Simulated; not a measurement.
# Metal on semiconductor: Si/CdCl2/Be

Is Si/CdCl2/Be a contact for electrons or for holes? The semiconductor is Si diamond(111), undoped, with its far face capped by hydrogen, and the metal is Be hcp(0001) sqrt3 x sqrt3, with CdCl2 1T layers between them (two layers in the relaxed core). After relaxation the nearest pair at the metal is Be–Cl at 3.29 Å, along the normal, too long for a bond. The common net has a side of 3.86 Å, which strains the semiconductor by -0.2 %, the layer between by +0.0 % and the metal by -1.4 %, against typed lattice constants near PBE's. The first steps treat the bulk crystals alone.

Method: PBE+D3(BJ) DFT, plane waves, PAW files, in the first sound run; inputs show where later runs differ.

### Step 1. Starting point

It takes space group R-3m (No. 166, trigonal). Conventional cell: a = 3.860 Å, b = 3.860 Å, c = 9.488 Å, α = 90.00°, β = 90.00°, γ = 120.00°. Nearest to Si lie 4 Si at 2.36 to 2.37 Å.

### Step 2. Layer spacing of the electrode, electrode Si diamond(111), k-mesh 12×12×3

The electrode is held to the junction's net and relaxed along the normal; its spacing is used for the ideal lead layers.

The input, input.yaml:

```yaml
crystal:
  lattice:
    - [3.86, 0.0, 0.0]
    - [-1.93, 3.3428580586, 0.0]
    - [0.0, 0.0, 9.4878191746]
  atoms:
    - { symbol: Si, position: [0.0, 0.0, 0.0] }
    - { symbol: Si, position: [0.0, 0.0, 0.25] }
    - { symbol: Si, position: [0.3333333333, 0.6666666667, 0.3333333333] }
    - { symbol: Si, position: [0.3333333333, 0.6666666667, 0.5833333333] }
    - { symbol: Si, position: [0.6666666667, 0.3333333333, 0.6666666667] }
    - { symbol: Si, position: [0.6666666667, 0.3333333333, 0.9166666667] }
kpoints:
  mp_grid: { grid: [12, 12, 3] }
scf:
  occupations: { method: fermi_dirac, width: 0.1 }
  max_iter: 150
hamiltonian:
  xc: pbe
  dispersion: d3bj
relax:
  f_tol: 0.01
  max_steps: 40
  cell: { fix: [a, b, angles] }
```

The run is started by

```bash
dft run input.yaml --threads 4 --pin off --max-ram 16384MiB --backend cpu --events-out ev --progress --plain --runs-dir out
```

Numbers of over 12 decimals in the logs are rounded to 6 here.

The program printed:

```text
Engine: dft, aarch64-unknown-linux-gnu
Pseudopotentials: kind: paw
Pseudopotential: Si, paw, valence charge 4, recommended cutoff 420 eV (normal), Si.paw
Functional definition: PBE
  parameter kappa = 0.804
  parameter beta = 0.066725
  exchange = pbe_x(kappa = kappa, mu = beta*pi^2/3)
  correlation = pbe_c(beta = beta)
Crystal: 6 atoms, lattice volume = 122.425 Å³
Basis set: ecut = 420 eV, 2431 PW (Γ), exchange–correlation on 54×54×128 points (8 copies of the dense FFT grid, shifted against one another)
Bands: 18, of which v1, the nominal top of the filled ones, is band 12 counted from 1 (11 counted from 0)
Symmetry: 36 space group operations
Space group: R-3m (ITA 166), of the structure as read, at distance tolerance 5.0e-5 Å
k-points: 50 of 432
Non-local potential: Si, projectors of the file, l = 0: 2, l = 1: 2, l = 2: 2
PAW form: soft (Blöchl's): semilocal exchange-correlation on the pseudo side does not see the compensation charge
PAW one-centre angular grid: Si, 110 points (default); XC on 64 Gauss nodes
Initial density: superposition of atomic densities (neutral atoms: chi_scale 0, normalization atom), corrected by the library's trained network
Initial wavefunctions: pseudopotential atomic-orbital guess
Functional: x = pbe(κ = 0.804, μ = 0.219515), c = pbe(β = 0.066725)
SCF iter   1: F=—  HF=-3816.709932 eV  |F-HF|=—  |Δ(HF+E_count)|=         —  Δρ=1.27e-3  dr2=1.28e-3  ethr=1.77e-3  ⟨swp⟩=6.6  Hψ=5609  notcnv=0
preconditioner: auto → Resta (q_TF=auto, 2.079 Å⁻¹)  ε∞=5.4  [insulator: Δε(μ)=0.729 eV  Ē_g=7.840 eV  σ=0.100 eV  W_gap=0.94  n_scr=24 (ndim 8)  ℏωp=16.4 eV  f_vac=0.000  D(μ)=0.04/eV (n_scr^D=0)  ε∞_Penn≈5.4]
SCF iter   2: F=—  HF=-3816.710919 eV  |F-HF|=—  |Δ(HF+E_count)|=   9.87e-4  Δρ=6.83e-4  dr2=3.87e-4  ethr=5.35e-6  ⟨swp⟩=2.3  Hψ=1817  notcnv=0
SCF iter   3: F=—  HF=-3816.711078 eV  |F-HF|=—  |Δ(HF+E_count)|=   1.58e-4  Δρ=8.38e-5  dr2=1.06e-5  ethr=1.61e-6  ⟨swp⟩=2.0  Hψ=1500  notcnv=0
SCF iter   4: F=—  HF=-3816.711087 eV  |F-HF|=—  |Δ(HF+E_count)|=   9.22e-6  Δρ=2.13e-5  dr2=9.48e-7  ethr=4.43e-8  ⟨swp⟩=2.0  Hψ=1500  notcnv=0
iter 5 did not close the SCF: its close was put off for the readings that it lacked (scf_convergence_deferred on its scf_iter line)
SCF iter   5: F=-3816.711088 eV  HF=-3816.711088 eV  |F-HF|=2.52e-8  |Δ(HF+E_count)|=   8.30e-7  Δρ=4.68e-6  dr2=1.49e-8  ethr=3.95e-9  ⟨swp⟩=2.0  Hψ=1494  notcnv=0
SCF iter   6: F=-3816.711088 eV  HF=-3816.711088 eV  |F-HF|=7.91e-11  |Δ(HF+E_count)|=   2.95e-8  Δρ=1.58e-6  dr2=2.02e-9  ethr=6.22e-11  ⟨swp⟩=2.1  Hψ=3031  notcnv=0
SCF 1 converged in 6 iterations: F = -3816.711088 eV  dr2 = 2.02e-9
  greatest PAW one-centre occupation: 0.633 electrons in one spin orbital (limit 2), on the Si atom at site 5 (counted from 0), in its partial waves of l = 0
relax step   1: F+E_penalty+E_count = -3816.71108784 eV  Δ(F+E_penalty+E_count) = +0.000e0 eV  max|allowed force component| = 3.573e-2 eV/Å  Δτ_max = 0.0000 Å  P = -2.082 GPa  Ω = 122.425 Å³  fix = [a, b, alpha, beta, gamma]  reactions: a -1.848, b -1.848 GPa  (6 SCF iters, dr2 threshold 1.00e-7 eV, accepted)
Crystal: 6 atoms, lattice volume = 120.825 Å³
Basis set: ecut = 420 eV, 2347 PW (Γ), exchange–correlation on 54×54×128 points (8 copies of the dense FFT grid, shifted against one another)
Initial density: handed on by an earlier stage of this run
Initial wavefunctions: those handed on with the density
iter 1 solved again at ethr=8.22e-6 eV; its pass at ethr=3.10e-3 eV (dr2=1.97e-3 eV) is discarded
SCF iter   1: F=—  HF=-3816.724268 eV  |F-HF|=—  |Δ(HF+E_count)|=         —  Δρ=1.22e-3  dr2=2.61e-3  ethr=8.22e-6  ⟨swp⟩=2.4  Hψ=5923  notcnv=0
preconditioner: auto → Resta (q_TF=auto, 2.084 Å⁻¹)  ε∞=5.4  [insulator: Δε(μ)=0.611 eV  Ē_g=7.889 eV  σ=0.100 eV  W_gap=0.89  n_scr=24 (ndim 8)  ℏωp=16.5 eV  f_vac=0.000  D(μ)=0.05/eV (n_scr^D=0)  ε∞_Penn≈5.4]
SCF iter   2: F=—  HF=-3816.723606 eV  |F-HF|=—  |Δ(HF+E_count)|=   6.62e-4  Δρ=6.73e-4  dr2=8.19e-4  ethr=8.22e-6  ⟨swp⟩=1.8  Hψ=1288  notcnv=0
SCF iter   3: F=—  HF=-3816.723374 eV  |F-HF|=—  |Δ(HF+E_count)|=   2.32e-4  Δρ=7.79e-5  dr2=9.62e-6  ethr=3.41e-6  ⟨swp⟩=2.4  Hψ=1421  notcnv=0
SCF iter   4: F=—  HF=-3816.723388 eV  |F-HF|=—  |Δ(HF+E_count)|=   1.41e-5  Δρ=1.12e-5  dr2=1.45e-7  ethr=2.50e-9  ⟨swp⟩=5.0  Hψ=3355  notcnv=0
SCF iter   5: F=-3816.723389 eV  HF=-3816.723389 eV  |F-HF|=1.72e-8  |Δ(HF+E_count)|=   3.02e-7  Δρ=2.66e-6  dr2=6.33e-9  ethr=6.05e-10  ⟨swp⟩=2.0  Hψ=3203  notcnv=0
SCF 2 converged in 5 iterations: F = -3816.723389 eV  dr2 = 6.33e-9
  greatest PAW one-centre occupation: 0.634 electrons in one spin orbital (limit 2), on the Si atom at site 5 (counted from 0), in its partial waves of l = 0
relax step   2: F+E_penalty+E_count = -3816.72338874 eV  Δ(F+E_penalty+E_count) = -1.230e-2 eV  max|allowed force component| = 6.321e-2 eV/Å  Δτ_max = 0.0066 Å  P = -0.983 GPa  Ω = 120.825 Å³  energy of the carried Pulay correction = +2.192e-4 eV  fix = [a, b, alpha, beta, gamma]  reactions: a -1.351, b -1.351 GPa  (5 SCF iters, dr2 threshold 6.00e-7 eV, accepted)
Crystal: 6 atoms, lattice volume = 120.805 Å³
iter 1 solved again at ethr=5.94e-8 eV; its pass at ethr=3.10e-3 eV (dr2=1.42e-5 eV) is discarded
SCF iter   1: F=—  HF=-3816.723831 eV  |F-HF|=—  |Δ(HF+E_count)|=         —  Δρ=1.52e-4  dr2=1.93e-5  ethr=5.94e-8  ⟨swp⟩=2.8  Hψ=5990  notcnv=0
preconditioner: auto → Resta (q_TF=auto, 2.084 Å⁻¹)  ε∞=5.4  [insulator: Δε(μ)=0.607 eV  Ē_g=7.887 eV  σ=0.100 eV  W_gap=0.89  n_scr=24 (ndim 8)  ℏωp=16.6 eV  f_vac=0.000  D(μ)=0.05/eV (n_scr^D=0)  ε∞_Penn≈5.4]
SCF iter   2: F=—  HF=-3816.723834 eV  |F-HF|=—  |Δ(HF+E_count)|=   3.22e-6  Δρ=8.51e-5  dr2=5.94e-6  ethr=5.94e-8  ⟨swp⟩=1.0  Hψ=900  notcnv=0
SCF iter   3: F=-3816.723834 eV  HF=-3816.723834 eV  |F-HF|=1.72e-8  |Δ(HF+E_count)|=   3.90e-7  Δρ=5.73e-6  dr2=4.61e-8  ethr=1.04e-9  ⟨swp⟩=3.2  Hψ=3612  notcnv=0
SCF 3 converged in 3 iterations: F = -3816.723834 eV  dr2 = 4.61e-8
relax step   3: F+E_penalty+E_count = -3816.72383371 eV  Δ(F+E_penalty+E_count) = -4.450e-4 eV  max|allowed force component| = 1.118e-2 eV/Å  Δτ_max = 0.0019 Å  P = -0.964 GPa  Ω = 120.805 Å³  energy of the carried Pulay correction = +2.220e-4 eV  fix = [a, b, alpha, beta, gamma]  reactions: a -1.431, b -1.431 GPa  (3 SCF iters, dr2 threshold 2.50e-7 eV, accepted)
[...]
relax step   4: F+E_penalty+E_count = -3816.72384714 eV  Δ(F+E_penalty+E_count) = -1.343e-5 eV  max|allowed force component| = 5.045e-4 eV/Å  Δτ_max = 0.0005 Å  P = -0.968 GPa  Ω = 120.811 Å³  energy of the carried Pulay correction = +2.210e-4 eV  fix = [a, b, alpha, beta, gamma]  reactions: a -1.452, b -1.452 GPa  (3 SCF iters, dr2 threshold 7.81e-9 eV, accepted)
Initial wavefunctions: pseudopotential atomic-orbital guess (no wavefunctions were taken with the density)
iter 1 solved again at ethr=5.20e-8 eV; its pass at ethr=3.10e-3 eV (dr2=1.25e-5 eV) is discarded
SCF iter   1: F=—  HF=-3816.723653 eV  |F-HF|=—  |Δ(HF+E_count)|=         —  Δρ=9.66e-6  dr2=1.36e-8  ethr=5.20e-8  ⟨swp⟩=3.2  Hψ=8318  notcnv=0
SCF iter   2: F=—  HF=-3816.723657 eV  |F-HF|=—  |Δ(HF+E_count)|=   4.06e-6  Δρ=5.03e-6  dr2=3.92e-9  ethr=5.65e-11  ⟨swp⟩=2.2  Hψ=1524  notcnv=0
SCF iter   3: F=—  HF=-3816.723657 eV  |F-HF|=—  |Δ(HF+E_count)|=   5.89e-8  Δρ=4.98e-7  dr2=2.12e-10  ethr=1.63e-11  ⟨swp⟩=2.0  Hψ=1500  notcnv=0
SCF iter   4: F=-3816.723657 eV  HF=-3816.723657 eV  |F-HF|=6.41e-11  |Δ(HF+E_count)|=  2.29e-10  Δρ=2.53e-7  dr2=4.80e-11  ethr=1.00e-12  ⟨swp⟩=4.0  Hψ=2906  notcnv=0
SCF 5 converged in 4 iterations: F = -3816.723657 eV  dr2 = 4.80e-11
relax step   5: F+E_penalty+E_count = -3816.72365699 eV  Δ(F+E_penalty+E_count) = +1.901e-4 eV  max|allowed force component| = 5.316e-4 eV/Å  Δτ_max = 0.0000 Å  P = -0.971 GPa  Ω = 120.811 Å³  fix = [a, b, alpha, beta, gamma]  reactions: a -1.454, b -1.454 GPa  stress off target by 5.03e-3 GPa on what of the cell is left free  SCF on the basis re-selected at this cell (its energy is not comparable with the rows above)  (4 SCF iters)
basis re-selected at this cell: Δ(F+E_penalty+E_count) = +1.901e-4 eV, ΔP = -0.003 GPa vs the last step (what re-selecting the basis moved, of the pressure what is left beyond the Pulay correction that the steps carried, after the strain that the cell walked since its last selection, with what the two solves' SCF thresholds leave and, on support functions, any second-order correction that the steps lacked; it is no m [...]
SCF converged after 4 iterations
Free energy (F): -3816.723657 eV
Harris-Foulkes:  -3816.723657 eV  (|F-HF|=6.41e-11)
Internal energy: -3816.721035 eV  (E = F + TS)
E sigma→0 (E₀):  -3816.722346 eV
Entropy (-TS):   -0.002622 eV (-0.437 meV/atom)
Fermi energy:    6.475996 eV
--- Per-component energies (eV) ---
  E_band       = 26.930537
  E_kinetic    = 241.960921
  E_local      = -165.481553  (includes V_loc(G=0)·N_el)
  E_nonlocal   = 155.859405
  E_hartree    = 44.934868
  E_xc         = -331.057508
  E_vxc        = -280.365052  (∫ρ·V_xc dr)
  E_paw        = -3076.766517  (= ΣΔE_a)
  E_vpaw       = -14.912988  (= ΣTr[D̂ρ^β])
  E_aug_tail   = 0.000036  (compensation charges beyond the density's cutoff)
  E_ewald      = -684.295878
  E_disp       = -1.874809  (pairwise vdW)
  E_smearing   = -0.002622  (= −TS)
  E_closure    = 0.000000  (closes the sum)
  Σ components = -3816.723657   (vs F -3816.723657, Δ=0.00e0)
--- Forces (eV/Å), atoms counted from 1 ---
  atom   1  Si    -0.00000000    -0.00000000    -0.00053157
  atom   2  Si     0.00000000    -0.00000000     0.00053157
  atom   3  Si     0.00000000    -0.00000000    -0.00053157
  atom   4  Si    -0.00000000    -0.00000000     0.00053157
  atom   5  Si    -0.00000000     0.00000000    -0.00053157
  atom   6  Si    -0.00000000     0.00000000     0.00053157
  max |Σ_I F_I| component: 4.93e-17 eV/Å
--- Stress (GPa, compression-positive) ---
       -1.453986       0.000000       0.000000
        0.000000      -1.453986       0.000000
        0.000000       0.000000      -0.005032
  P = ⅓ Tr σ = -0.9710 GPa (-9.710 kbar)
--- Relaxed structure (4 steps of the walk, 4 accepted, 1 SCFs on fresh bases) ---
  F+E_penalty+E_count = -3816.72365699 eV   max|allowed force component| = 5.316e-4 eV/Å   (the final SCF, on the basis selected at the relaxed cell)
  cell:  # Å, volume = 120.8111 Å³
    - [3.860000, 0, 0]
    - [-1.930000, 3.342858, 0]
    - [0, 0, 9.362713]
  atoms:
    - { symbol: Si, position: [0, 0, -0.000447295] }
    - { symbol: Si, position: [0, 0, 0.250447] }
    - { symbol: Si, position: [0.333333, 0.666667, 0.332886] }
    - { symbol: Si, position: [0.333333, 0.666667, 0.583781] }
    - { symbol: Si, position: [0.666667, 0.333333, 0.666219] }
    - { symbol: Si, position: [0.666667, 0.333333, 0.917114] }
```

Run time: 7.2 s. Hardware: 4 threads of Arm Neoverse V2, shared host; peak memory 0.44 GiB.

Step by step:

| step | energy less that of the first step (eV) | largest force component (eV/Å) | pressure (GPa) | volume (Å³) |
| --- | --- | --- | --- | --- |
| 1 | 0.0000 | 0.0357 | -2.08 | 122.43 |
| 2 | -0.0123 | 0.0632 | -0.98 | 120.82 |
| 3 | -0.0127 | 0.0112 | -0.96 | 120.80 |
| 4 | -0.0128 | 0.0005 | -0.97 | 120.81 |
| 5* | -0.0126 | 0.0005 | -0.97 | 120.81 |

Relaxation steps marked * repeat the geometry before them on a plane-wave basis chosen anew for their cell, so energy and pressure can jump there.

The run keeps the 36 symmetry operations that it works with, so distortions that break them were not tested.

| conventional cell, symmetrised | before | after | change |
| --- | --- | --- | --- |
| a (Å) | 3.860 | 3.860 | -0.0 % |
| b (Å) | 3.860 | 3.860 | -0.0 % |
| c (Å) | 9.488 | 9.363 | -1.3 % |
| volume (Å³/atom) | 20.40 | 20.14 | -1.3 % |

Numbers from this step:

| Property | Result |
| --- | --- |
| free energy | -3816.7237 eV |
| Fermi energy | 6.476 eV |
| pressure | -0.9710 GPa |

The relaxation ends with a largest force component of 5.3e-4 eV/Å.

### Step 3. Layer spacing of the electrode, electrode Be hcp(0001) sqrt3 x sqrt3, k-mesh 12×12×9

System of this step: Be. Symmetry: P6_3/mmc, No. 194, hexagonal system. Conventional cell: a = 2.229 Å, b = 2.229 Å, c = 3.605 Å, α = 90.00°, β = 90.00°, γ = 120.00°. Nearest to Be lie 12 Be at 2.21 to 2.23 Å.

The electrode is held to the junction's net and relaxed along the normal; its spacing is used for the ideal lead layers.

input.yaml, the sections that differ from step 2:

```yaml
crystal:
  lattice:
    - [3.86, 0.0, 0.0]
    - [-1.93, 3.3428580586, 0.0]
    - [0.0, 0.0, 3.6047515373]
  atoms:
    - { symbol: Be, position: [0.66666667, 0.33333333, 0.0] }
    - { symbol: Be, position: [0.0, 0.0, 0.0] }
    - { symbol: Be, position: [0.33333333, 0.66666667, 0.0] }
    - { symbol: Be, position: [0.0, 0.66666667, 0.5] }
    - { symbol: Be, position: [0.33333333, 0.33333333, 0.5] }
    - { symbol: Be, position: [0.66666667, 0.0, 0.5] }
kpoints:
  mp_grid: { grid: [12, 12, 9] }
# scf, hamiltonian, relax: as in step 2
```

The program printed:

```text
[...]
Crystal: 6 atoms, lattice volume = 46.514 Å³
Basis set: ecut = 420 eV, 901 PW (Γ), exchange–correlation on 54×54×50 points (8 copies of the dense FFT grid, shifted against one another)
Bands: 12, of which v1, the nominal top of the filled ones, is band 6 counted from 1 (5 counted from 0)
Symmetry: 72 space group operations
[...]
k-points: 95 of 1296
[...]
SCF iter   1: F=—  HF=-558.733185 eV  |F-HF|=—  |Δ(HF+E_count)|=         —  Δρ=1.51e-3  dr2=7.38e-4  ethr=1.77e-3  ⟨swp⟩=5.4  Hψ=6715  notcnv=0
[...]
SCF iter   6: F=-558.733097 eV  HF=-558.733097 eV  |F-HF|=2.27e-13  |Δ(HF+E_count)|=  1.66e-11  Δρ=2.66e-8  dr2=2.43e-13  ethr=1.00e-12  ⟨swp⟩=1.0  Hψ=2634  notcnv=0
SCF 1 converged in 6 iterations: F = -558.733097 eV  dr2 = 2.43e-13
[...]
relax step   1: F+E_penalty+E_count = -558.73309678 eV  Δ(F+E_penalty+E_count) = +0.000e0 eV  max|allowed force component| = 2.138e-16 eV/Å  Δτ_max = 0.0000 Å  P = -5.455 GPa  Ω = 46.514 Å³  fix = [a, b, alpha, beta, gamma]  reactions: a -2.200, b -2.200 GPa  (6 SCF iters, dr2 threshold 1.00e-7 eV, accepted)
Crystal: 6 atoms, lattice volume = 45.409 Å³
Basis set: ecut = 420 eV, 887 PW (Γ), exchange–correlation on 54×54×50 points (8 copies of the dense FFT grid, shifted against one another)
[...]
SCF iter   4: F=-558.784150 eV  HF=-558.784150 eV  |F-HF|=4.39e-10  |Δ(HF+E_count)|=   2.17e-8  Δρ=2.34e-6  dr2=1.01e-9  ethr=5.74e-10  ⟨swp⟩=2.0  Hψ=3243  notcnv=0
SCF 2 converged in 4 iterations: F = -558.784150 eV  dr2 = 1.01e-9
[...]
relax step   2: F+E_penalty+E_count = -558.78415023 eV  Δ(F+E_penalty+E_count) = -5.105e-2 eV  max|allowed force component| = 2.210e-16 eV/Å  Δτ_max = 0.0000 Å  P = -2.368 GPa  Ω = 45.409 Å³  energy of the carried Pulay correction = +3.084e-4 eV  fix = [a, b, alpha, beta, gamma]  reactions: a -2.259, b -2.259 GPa  (4 SCF iters, dr2 threshold 6.00e-7 eV, accepted)
Crystal: 6 atoms, lattice volume = 45.105 Å³
[...]
SCF iter   3: F=-558.786540 eV  HF=-558.786540 eV  |F-HF|=5.71e-11  |Δ(HF+E_count)|=   6.75e-6  Δρ=5.63e-6  dr2=5.39e-9  ethr=5.00e-9  ⟨swp⟩=3.0  Hψ=3799  notcnv=0
SCF 3 converged in 3 iterations: F = -558.786540 eV  dr2 = 5.39e-9
[...]
relax step   3: F+E_penalty+E_count = -558.78653983 eV  Δ(F+E_penalty+E_count) = -2.390e-3 eV  max|allowed force component| = 1.768e-16 eV/Å  Δτ_max = 0.0000 Å  P = -1.426 GPa  Ω = 45.105 Å³  energy of the carried Pulay correction = +3.950e-4 eV  fix = [a, b, alpha, beta, gamma]  reactions: a -2.226, b -2.226 GPa  (3 SCF iters, dr2 threshold 6.00e-7 eV, accepted)
[...]
relax step   4: F+E_penalty+E_count = -558.78654469 eV  Δ(F+E_penalty+E_count) = -4.866e-6 eV  max|allowed force component| = 1.717e-16 eV/Å  Δτ_max = 0.0000 Å  P = -1.486 GPa  Ω = 45.124 Å³  energy of the carried Pulay correction = +3.895e-4 eV  fix = [a, b, alpha, beta, gamma]  reactions: a -2.228, b -2.228 GPa  (2 SCF iters, dr2 threshold 7.60e-8 eV, accepted)
Basis set: ecut = 420 eV, 887 PW (Γ), exchange–correlation on 54×54×48 points (8 copies of the dense FFT grid, shifted against one another)
[...]
SCF iter   4: F=-558.786261 eV  HF=-558.786261 eV  |F-HF|=7.05e-12  |Δ(HF+E_count)|=   1.18e-9  Δρ=2.44e-7  dr2=9.93e-12  ethr=1.00e-12  ⟨swp⟩=4.0  Hψ=3129  notcnv=0
SCF 5 converged in 4 iterations: F = -558.786261 eV  dr2 = 9.93e-12
relax step   5: F+E_penalty+E_count = -558.78626094 eV  Δ(F+E_penalty+E_count) = +2.838e-4 eV  max|allowed force component| = 1.604e-16 eV/Å  Δτ_max = 0.0000 Å  P = -1.499 GPa  Ω = 45.124 Å³  fix = [a, b, alpha, beta, gamma]  reactions: a -2.235, b -2.235 GPa  stress off target by 2.55e-2 GPa on what of the cell is left free  SCF on the basis re-selected at this cell (its energy is not comparable with the rows above)  (4 SCF iters)
[...]
SCF converged after 4 iterations
Free energy (F): -558.786261 eV
[...]
Internal energy: -558.773724 eV  (E = F + TS)
E sigma→0 (E₀):  -558.779992 eV
Entropy (-TS):   -0.012537 eV (-2.090 meV/atom)
Fermi energy:    8.625473 eV
[...]
--- Stress (GPa, compression-positive) ---
       -2.235470      -0.000000      -0.000000
       -0.000000      -2.235470       0.000000
       -0.000000       0.000000      -0.025509
  P = ⅓ Tr σ = -1.4988 GPa (-14.988 kbar)
--- Relaxed structure (4 steps of the walk, 4 accepted, 1 SCFs on fresh bases) ---
[...]
cell:  # Å, volume = 45.1242 Å³
    - [3.860000, 0, 0]
    - [-1.930000, 3.342858, 0]
    - [0, 0, 3.497068]
  atoms:
    - { symbol: Be, position: [0.666667, 0.333333, 0] }
    - { symbol: Be, position: [0, 0, 0] }
    - { symbol: Be, position: [0.333333, 0.666667, 0] }
    - { symbol: Be, position: [5.551115123125783e-17, 0.666667, 0.5] }
    - { symbol: Be, position: [0.333333, 0.333333, 0.5] }
    - { symbol: Be, position: [0.666667, 0, 0.5] }
```

Elapsed: 3.2 s, on 4 threads; peak memory 0.34 GiB.

Relaxation path:

| step | energy less that of the first step (eV) | largest force component (eV/Å) | pressure (GPa) | volume (Å³) |
| --- | --- | --- | --- | --- |
| 1 | 0.0000 | 0.0000 | -5.45 | 46.51 |
| 2 | -0.0511 | 0.0000 | -2.37 | 45.41 |
| 3 | -0.0534 | 0.0000 | -1.43 | 45.10 |
| 4 | -0.0534 | 0.0000 | -1.49 | 45.12 |
| 5* | -0.0532 | 0.0000 | -1.50 | 45.12 |

Relaxation steps marked * repeat the geometry before them on a plane-wave basis chosen anew for their cell, so energy and pressure can jump there.

Forces are held to the 72 operations that the run works with; a distortion that breaks them can't arise in this run.

| cell as run | before | after | change |
| --- | --- | --- | --- |
| a (Å) | 3.860 | 3.860 | -0.0 % |
| b (Å) | 3.860 | 3.860 | -0.0 % |
| c (Å) | 3.605 | 3.497 | -3.0 % |
| volume (Å³/atom) | 7.75 | 7.52 | -3.0 % |

Final coordinates:

```cif
data_structure
_symmetry_space_group_name_H-M 'P 1'
_symmetry_Int_Tables_number 1
_cell_length_a 3.8600
_cell_length_b 3.8600
_cell_length_c 3.4971
_cell_angle_alpha 90.000
_cell_angle_beta 90.000
_cell_angle_gamma 120.000
_cell_volume 45.12
loop_
_atom_site_label
_atom_site_type_symbol
_atom_site_fract_x
_atom_site_fract_y
_atom_site_fract_z
_atom_site_occupancy
Be1 Be 0.66667 0.33333 0.00000 1
Be2 Be 0.00000 0.00000 0.00000 1
Be3 Be 0.33333 0.66667 0.00000 1
Be4 Be 0.00000 0.66667 0.50000 1
Be5 Be 0.33333 0.33333 0.50000 1
Be6 Be 0.66667 0.00000 0.50000 1
```

Numbers from this step:

- free energy: -558.7863 eV
- Fermi energy: 8.625 eV
- pressure: -1.499 GPa

(Continued in part 2 of 5.)

[Logs are printed without paths, hosts, clocks, repeated set-up lines and the standing remarks that a program may print on its own settings, such as how far it seeks lower states.]

[Hosts, paths, dates, database ids (printed as entryN), source tags and the programs' standing remarks are cut or masked in the printed files.]
